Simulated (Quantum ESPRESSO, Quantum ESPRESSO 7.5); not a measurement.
**1T-PtSSe, 2 layers, AA stacking: a series in the field along the normal**

Wanted: a table for 1T-PtSSe, 2 layers, AA stacking against the field along the normal, and what can be fitted to it.

Method: plane-wave DFT, PBE, GBRV ultrasoft pseudopotentials (geometry by pw.x at PBE-D3(BJ), GBRV ultrasoft), in Quantum ESPRESSO 7.5.

## (1) The structure

The cell holds 6 atoms: 2 Se, 2 Pt and 2 S. Its edges and angles: a = 3.660 Å, b = 3.660 Å, c = 24.445 Å, α = 90.0°, β = 90.0°, γ = 120.0°. It derives from PtSSe. Vacuum lies along c.

Set-up: Cell and atoms are relaxed without a field with a D3(BJ) correction and then held. Sawtooth field with dipole correction, 17 Å of vacuum in the starting cell, Fermi-Dirac smearing of 0.002 Ry; bands along a path at each field.

Members -0.05, 0.1, -0.1, 0.2, -0.2, 0.3 and -0.3 took the same steps and show in the table alone.

This sheet is a model structure: its symmetry is held, and its stability is not tested here.

## (2) Variable-cell relaxation of the reference

What the set-up leaves free in this member is relaxed.

ref.relax.in

```
&control
  prefix = 'ref.relax'
  outdir = './out'
  pseudo_dir = './pseudo'
  nstep = 80
  forc_conv_thr = 0.0004
  calculation = 'vc-relax'
  etot_conv_thr = 1e-06
/
&system
  ibrav = 0
  nat = 6
  ntyp = 3
  ecutwfc = 50
  ecutrho = 250
  vdw_corr = 'grimme-d3'
  dftd3_version = 4
  occupations = 'smearing'
  smearing = 'fd'
  degauss = 0.004
/
&electrons
  conv_thr = 1e-09
  mixing_beta = 0.4
  electron_maxstep = 120
  mixing_mode = 'plain'
/
&ions
/
&cell
  cell_dofree = '2Dxy'
  press_conv_thr = 0.3
/
ATOMIC_SPECIES
  Se  78.9710  se_pbe_v1.uspp.F.UPF
  Pt  195.0840  pt_pbe_v1.4.uspp.F.UPF
  S   32.0600  s_pbe_v1.4.uspp.F.UPF
CELL_PARAMETERS angstrom
  3.66000000000000 0.00000000000000 0.00000000000000
  -1.83000000000000 3.16965297785105 0.00000000000000
  0.00000000000000 0.00000000000000 24.44481529374090
ATOMIC_POSITIONS crystal
  Se  0.666666666700 0.333333333300 0.347721997399
  Pt  0.000000000000 0.000000000000 0.397956799386
  S   0.333333333300 0.666666666700 0.434546447548
  Se  0.666666666700 0.333333333300 0.565453552452
  Pt  0.000000000000 0.000000000000 0.615688354438
  S   0.333333333300 0.666666666700 0.652278002601
K_POINTS automatic
  12 12 1 0 0 0
```

The run is started by

```
$ OMP_NUM_THREADS=1 mpirun -n 4 pw.x -nk 4 -in ref.relax.in > ref.relax.out
```

Output:

```text
Program PWSCF v.7.5 starts
[citation notice left out]

     Parallel version (MPI & OpenMP), running on       4 processor cores
     Number of MPI processes:                 4
     Threads/MPI process:                     1

     MPI processes distributed on     1 nodes
[...]
Current dimensions of program PWSCF are:
     Max number of different atomic species (ntypx) = 10
     Max number of k-points (npk) =  40000
     Max angular momentum in pseudopotentials (lmaxx) =  4
     Message from routine setup:
     using ibrav=0 with symmetry is DISCOURAGED, use correct ibrav instead

     K-points division:     npool     =       4
     Subspace diagonalization in iterative solution of the eigenvalue problem:
     a serial algorithm will be used

     G-vector sticks info
     --------------------
     sticks:   dense  smooth     PW     G-vecs:    dense   smooth      PW
     Sum         823     661    199               127739    91491   14759

     Using Slab Decomposition

     bravais-lattice index     =            0
     lattice parameter (alat)  =       6.9164  a.u.
     unit-cell volume          =    1913.7102 (a.u.)^3
     number of atoms/cell      =            6
     number of atomic types    =            3
     number of electrons       =        56.00
     number of Kohn-Sham states=           34
     kinetic-energy cutoff     =      50.0000  Ry
     charge density cutoff     =     250.0000  Ry
     scf convergence threshold =      1.0E-09
     mixing beta               =       0.4000
     number of iterations used =            8  plain     mixing
     energy convergence thresh.=      1.0E-06
     force convergence thresh. =      4.0E-04
     press convergence thresh. =      3.0E-01
     Exchange-correlation=  SLA  PW   PBX  PBC
                           (   1   4   3   4   0   0   0)
     nstep                     =           80

     celldm(1)=   6.916398  celldm(2)=   0.000000  celldm(3)=   0.000000
     celldm(4)=   0.000000  celldm(5)=   0.000000  celldm(6)=   0.000000

     crystal axes: (cart. coord. in units of alat)
               a(1) = (   1.000000   0.000000   0.000000 )
               a(2) = (  -0.500000   0.866025   0.000000 )
               a(3) = (   0.000000   0.000000   6.678911 )

     reciprocal axes: (cart. coord. in units 2 pi/alat)
               b(1) = (  1.000000  0.577350 -0.000000 )
               b(2) = (  0.000000  1.154701  0.000000 )
               b(3) = (  0.000000 -0.000000  0.149725 )

     PseudoPot. # 1 for Se read from file:
     ./pseudo/se_pbe_v1.uspp.F.UPF
     Pseudo is Ultrasoft + core correction, Zval =  6.0
     Generated by new atomic code, or converted to UPF format
     Using radial grid of  877 points,  6 beta functions with:
                l(1) =   0
                l(2) =   0
                l(3) =   1
                l(4) =   1
                l(5) =   2
                l(6) =   2
     Q(r) pseudized with  8 coefficients,  rinner =    1.300   1.300   1.300
                                                       1.300   1.300

     PseudoPot. # 2 for Pt read from file:
     ./pseudo/pt_pbe_v1.4.uspp.F.UPF
     Pseudo is Ultrasoft + core correction, Zval = 16.0
     Generated by new atomic code, or converted to UPF format
     Using radial grid of  985 points,  6 beta functions with:
                l(1) =   0
                l(2) =   0
                l(3) =   1
                l(4) =   1
                l(5) =   2
                l(6) =   2
     Q(r) pseudized with  8 coefficients,  rinner =    1.300   1.300   1.300
                                                       1.300   1.300

     PseudoPot. # 3 for S  read from file:
     ./pseudo/s_pbe_v1.4.uspp.F.UPF
     Pseudo is Ultrasoft + core correction, Zval =  6.0
     Generated by new atomic code, or converted to UPF format
     Using radial grid of  907 points,  6 beta functions with:
                l(1) =   0
                l(2) =   0
                l(3) =   1
                l(4) =   1
                l(5) =   2
                l(6) =   2
     Q(r) pseudized with  8 coefficients,  rinner =    1.300   1.300   1.300
                                                       1.300   1.300

     atomic species   valence    mass     pseudopotential
     Se                6.00    78.97100     Se( 1.00)
     Pt               16.00   195.08400     Pt( 1.00)
     S                 6.00    32.06000     S ( 1.00)

      6 Sym. Ops. (no inversion) found

   Cartesian axes

     site n.     atom                  positions (alat units)
         1        Se     tau(   1) = (   0.5000000   0.2886751   2.3224044  )
         2        Pt     tau(   2) = (   0.0000000   0.0000000   2.6579182  )
         3        S      tau(   3) = (  -0.0000000   0.5773503   2.9022972  )
         4        Se     tau(   4) = (   0.5000000   0.2886751   3.7766141  )
         5        Pt     tau(   5) = (   0.0000000   0.0000000   4.1121279  )
         6        S      tau(   6) = (  -0.0000000   0.5773503   4.3565069  )

     --------------------------------------------
     DFT-D3 Dispersion Correction (3-body terms):
     --------------------------------------------
       Reference C6 values for interpolation:

         atom   Coordination number   C6
         S          0.000           268.01
         S          0.995           261.99
         S          1.990           251.62
         Se         0.000           427.35
         Se         0.990           427.57
         Se         1.981           421.05
         Pt         0.000           782.29
         Pt         1.919           692.72
         Pt         6.667           673.75

       Values used:

         atom   Coordination number  R0_AB[au]  C6      C8
         Se         4.041            3.332    421.05  29958.36
         Pt         6.195            3.168    673.75  70061.90
         S          3.982            3.128    251.62  12327.25
         Se         4.098            3.332    421.05  29958.36
         Pt         6.188            3.168    673.75  70061.90
         S          3.932            3.128    251.62  12327.25

         Molecular C6 ( Ry / a.u.^6 ) =     15523.17

     number of k points=    19  Fermi-Dirac smearing, width (Ry)=  0.0040
                       cart. coord. in units 2pi/alat
        k(    1) = (   0.0000000   0.0000000   0.0000000), wk =   0.0138889
        k(    2) = (   0.0000000   0.0962250   0.0000000), wk =   0.0833333
        k(    3) = (   0.0000000   0.1924501   0.0000000), wk =   0.0833333
        k(    4) = (   0.0000000   0.2886751   0.0000000), wk =   0.0833333
[...]
Total force =     0.132437     Total SCF correction =     0.000055

     Computing stress (Cartesian axis) and pressure

     negative rho (up, down):  3.507E-01 0.000E+00
          total   stress  (Ry/bohr**3)                   (kbar)     P=       25.20
   0.00014816   0.00000000  -0.00000000           21.79        0.00       -0.00
   0.00000000   0.00014816  -0.00000000            0.00       21.79       -0.00
   0.00000000   0.00000000   0.00021766            0.00        0.00       32.02

     Energy error            =      5.6E-02 Ry
     Gradient error          =      7.7E-02 Ry/Bohr
     Cell gradient error     =      2.2E+01 kbar

     number of scf cycles    =   2
     number of bfgs steps    =   1

     enthalpy           old  =    -557.0079640077 Ry
     enthalpy           new  =    -557.0638575685 Ry

     CASE: enthalpy          _new < enthalpy          _old

     new trust radius        =       0.1524627813 bohr
     new conv_thr            =       0.0000000010 Ry

     new unit-cell volume =   1984.98438 a.u.^3 (   294.14434 Ang^3 )
     density =      3.45623 g/cm^3

CELL_PARAMETERS (angstrom)
   3.727533461  -0.000000000   0.000000000
  -1.863766730   3.228138671   0.000000000
   0.000000000   0.000000000  24.444815294

ATOMIC_POSITIONS (crystal)
Se               0.6666666667        0.3333333333        0.3444522273
Pt              -0.0000000000       -0.0000000000        0.3953623300
S                0.3333333333        0.6666666667        0.4408473800
Se               0.6666666667        0.3333333333        0.5620455488
Pt              -0.0000000000       -0.0000000000        0.6125346605
S                0.3333333333        0.6666666667        0.6584030073

[...]
NEW-OLD atomic charge density approx. for the potential
     New effective cutoffs (rho, wfc):  249.05   49.92

     negative rho (up, down):  3.447E-01 0.000E+00

     total cpu time spent up to now is      297.8 secs

     per-process dynamical memory:   144.9 Mb

     Self-consistent Calculation

     iteration #  1     ecut=    50.00 Ry     beta= 0.40
     Davidson diagonalization with overlap
     c_bands:  1 eigenvalues not converged
     c_bands:  1 eigenvalues not converged
     ethr =  1.00E-06,  avg # of iterations = 14.4

     negative rho (up, down):  3.446E-01 0.000E+00

     total cpu time spent up to now is      320.4 secs

     total energy              =    -557.08487182 Ry
     estimated scf accuracy    <       0.00737350 Ry

[...]
iteration # 12     ecut=    50.00 Ry     beta= 0.40
[...]
negative rho (up, down):  3.445E-01 0.000E+00

[...]
End of self-consistent calculation

[...]
the Fermi energy is     1.2032 ev

!    total energy              =    -557.08738417 Ry
     estimated scf accuracy    <          1.9E-10 Ry
     smearing contrib. (-TS)   =      -0.00001281 Ry
     internal energy E=F+TS    =    -557.08737136 Ry

     The total energy is F=E-TS. E is the sum of the following terms:
     one-electron contribution =   -2766.98367901 Ry
     hartree contribution      =    1393.94419008 Ry
     xc contribution           =    -189.98412231 Ry
     ewald contribution        =    1006.07864832 Ry
     DFT-D3 Dispersion         =      -0.14240844 Ry

     convergence has been achieved in  12 iterations

     negative rho (up, down):  3.445E-01 0.000E+00

     Forces acting on atoms (cartesian axes, Ry/au):

     atom    1 type  1   force =     0.00000000    0.00000000   -0.02154942
     atom    2 type  2   force =     0.00000000    0.00000000    0.00399340
     atom    3 type  3   force =     0.00000000    0.00000000    0.02420732
     atom    4 type  1   force =     0.00000000    0.00000000   -0.02530130
     atom    5 type  2   force =     0.00000000    0.00000000   -0.00141969
     atom    6 type  3   force =     0.00000000    0.00000000    0.02006969

     Total force =     0.045949     Total SCF correction =     0.000058

     Computing stress (Cartesian axis) and pressure

     negative rho (up, down):  3.445E-01 0.000E+00
          total   stress  (Ry/bohr**3)                   (kbar)     P=       -2.48
  -0.00005864  -0.00000000   0.00000000           -8.63       -0.00        0.00
  -0.00000000  -0.00005864   0.00000000           -0.00       -8.63        0.00
   0.00000000   0.00000000   0.00006665            0.00        0.00        9.81

     Energy error            =      2.4E-02 Ry
     Gradient error          =      2.5E-02 Ry/Bohr
     Cell gradient error     =      8.6E+00 kbar

     number of scf cycles    =   3
     number of bfgs steps    =   2

     enthalpy           old  =    -557.0638575685 Ry
     enthalpy           new  =    -557.0873841705 Ry

     CASE: enthalpy          _new < enthalpy          _old

     new trust radius        =       0.0620240806 bohr
     new conv_thr            =       0.0000000006 Ry

     new unit-cell volume =   1984.04620 a.u.^3 (   294.00531 Ang^3 )
     density =      3.45787 g/cm^3

CELL_PARAMETERS (angstrom)
   3.726652468  -0.000000000   0.000000000
  -1.863326234   3.227375708   0.000000000
   0.000000000   0.000000000  24.444815294

ATOMIC_POSITIONS (crystal)
Se               0.6666666667        0.3333333333        0.3434861762
Pt              -0.0000000000       -0.0000000000        0.3952249443
S                0.3333333333        0.6666666667        0.4421900667
Se               0.6666666667        0.3333333333        0.5609557109
Pt              -0.0000000000       -0.0000000000        0.6121816758
S                0.3333333333        0.6666666667        0.6596065799

[...]
NEW-OLD atomic charge density approx. for the potential
     New effective cutoffs (rho, wfc):  249.05   49.92

     negative rho (up, down):  3.446E-01 0.000E+00

     total cpu time spent up to now is      418.0 secs

     per-process dynamical memory:   144.9 Mb

[...]
!    total energy              =    -557.09089818 Ry
[...]
Total force =     0.024092     Total SCF correction =     0.000031
[...]
number of bfgs steps    =   3
[...]
new trust radius        =       0.0633432266 bohr
[...]
!    total energy              =    -557.09393237 Ry
[...]
Total force =     0.012855     Total SCF correction =     0.000035
[...]
number of bfgs steps    =   4
[...]
new trust radius        =       0.0801049467 bohr
[...]
!    total energy              =    -557.09727899 Ry
[...]
Total force =     0.016520     Total SCF correction =     0.000057
[...]
number of bfgs steps    =   5
[...]
new trust radius        =       0.0838167082 bohr
[...]
Total force =     0.020085     Total SCF correction =     0.000014
[...]
number of bfgs steps    =  17
[...]
new trust radius        =       0.1121783668 bohr
[...]
!    total energy              =    -557.10143806 Ry
[...]
Total force =     0.017801     Total SCF correction =     0.000039
[...]
number of bfgs steps    =  18
[...]
new trust radius        =       0.0105332885 bohr
[...]
Self-consistent Calculation

     iteration #  1     ecut=    50.00 Ry     beta= 0.40
     Davidson diagonalization with overlap
     ethr =  1.00E-06,  avg # of iterations =  5.0

     negative rho (up, down):  3.507E-01 0.000E+00

     total cpu time spent up to now is     2417.6 secs

     total energy              =    -557.10156124 Ry
     estimated scf accuracy    <       0.00008847 Ry

[...]
iteration #  7     ecut=    50.00 Ry     b
[key lines of the parts left out:]
total energy              =    -557.10160255 Ry
the Fermi energy is     1.6362 ev
convergence has been achieved in  13 iterations
```

Run time: 51 min. Hardware: 4 MPI ranks of Arm Neoverse N1, shared host; peak memory 1.1 GiB; 3.4 h of CPU time.

The steps of the relaxation (22 of 24):

| step | energy less that of the first step (eV) | largest force (eV/Å) | volume (Å³) |
| --- | --- | --- | --- |
| 1 | 0.0000 | 3.5636 | 283.58 |
| 2 | -0.7605 | 1.9921 | 289.79 |
| 3 | -1.0806 | 0.6505 | 294.14 |
| 4 | -1.1284 | 0.4000 | 294.01 |
| 5 | -1.1697 | 0.2304 | 291.73 |
| 6 | -1.2152 | 0.2789 | 286.49 |
| 8 | -1.2494 | 0.1149 | 278.85 |
| 9 | -1.2502 | 0.0635 | 278.80 |
| 10 | -1.2504 | 0.0446 | 278.89 |
| 11 | -1.2508 | 0.0636 | 278.96 |
| 12 | -1.2514 | 0.0858 | 279.04 |
| 13 | -1.2523 | 0.1156 | 279.14 |
| 14 | -1.2537 | 0.1505 | 279.28 |
| 15 | -1.2558 | 0.1893 | 279.48 |
| 16 | -1.2589 | 0.2312 | 279.78 |
| 17 | -1.2632 | 0.2724 | 280.22 |
| 19 | -1.2718 | 0.2618 | 281.76 |
| 20 | -1.2740 | 0.1772 | 281.92 |
| 21 | -1.2753 | 0.1056 | 281.84 |
| 22 | -1.2760 | 0.0060 | 281.66 |
| 23 | -1.2761 | 0.0036 | 281.64 |
| 24 | -1.2758 | 0.0035 | 281.64 |

| cell as run | before | after | change |
| --- | --- | --- | --- |
| a (Å) | 3.660 | 3.647 | -0.3 % |
| b (Å) | 3.660 | 3.647 | -0.3 % |

The atoms that moved most (Å, along periodic axes as changes of fractional coordinates times the final cell, across vacuum about the mean position):

| atom | dx | dy | dz | length |
| --- | --- | --- | --- | --- |
| S3 | 0.000 | 0.000 | 0.456 | 0.456 |
| Se4 | 0.000 | 0.000 | -0.385 | 0.385 |
| Pt5 | 0.000 | 0.000 | -0.298 | 0.298 |
| Pt2 | 0.000 | 0.000 | 0.163 | 0.163 |
| Se1 | 0.000 | 0.000 | 0.042 | 0.042 |
| S6 | 0.000 | 0.000 | 0.022 | 0.022 |

Final coordinates:

```xyz
6
Lattice="3.6475 0.0000 0.0000 -1.8237 3.1588 0.0000 0.0000 0.0000 24.4448" Properties=species:S:1:pos:R:3
Se    1.8237    1.0529    8.5416
Pt    0.0000    0.0000    9.8906
S     0.0000    2.1059   11.0789
Se    1.8237    1.0529   13.4379
Pt    0.0000    0.0000   14.7520
S     0.0000    2.1059   15.9670
```

 The last row is no step: it is a fresh SCF in the final cell with a new plane-wave basis, +0 meV from the row before.

Read from the output:

* free energy: -7579.7552 eV
* energy at zero smearing: -7579.7545 eV
* Fermi energy: 1.626 eV

[end of part 1 of 4]

[Logs are printed without paths, hosts, clocks, repeated set-up lines and the standing remarks that a program may print on its own settings, such as how far it seeks lower states.]

[Hosts, paths, dates, database ids (printed as entryN), source tags and the programs' standing remarks are cut or masked in the printed files.]

[Maps of the electrostatic potential energy from the unnamed code leave out the sawtooth potential of an applied field or a dipole correction, so their vacuum need not be flat; planar profiles and work functions include it.]
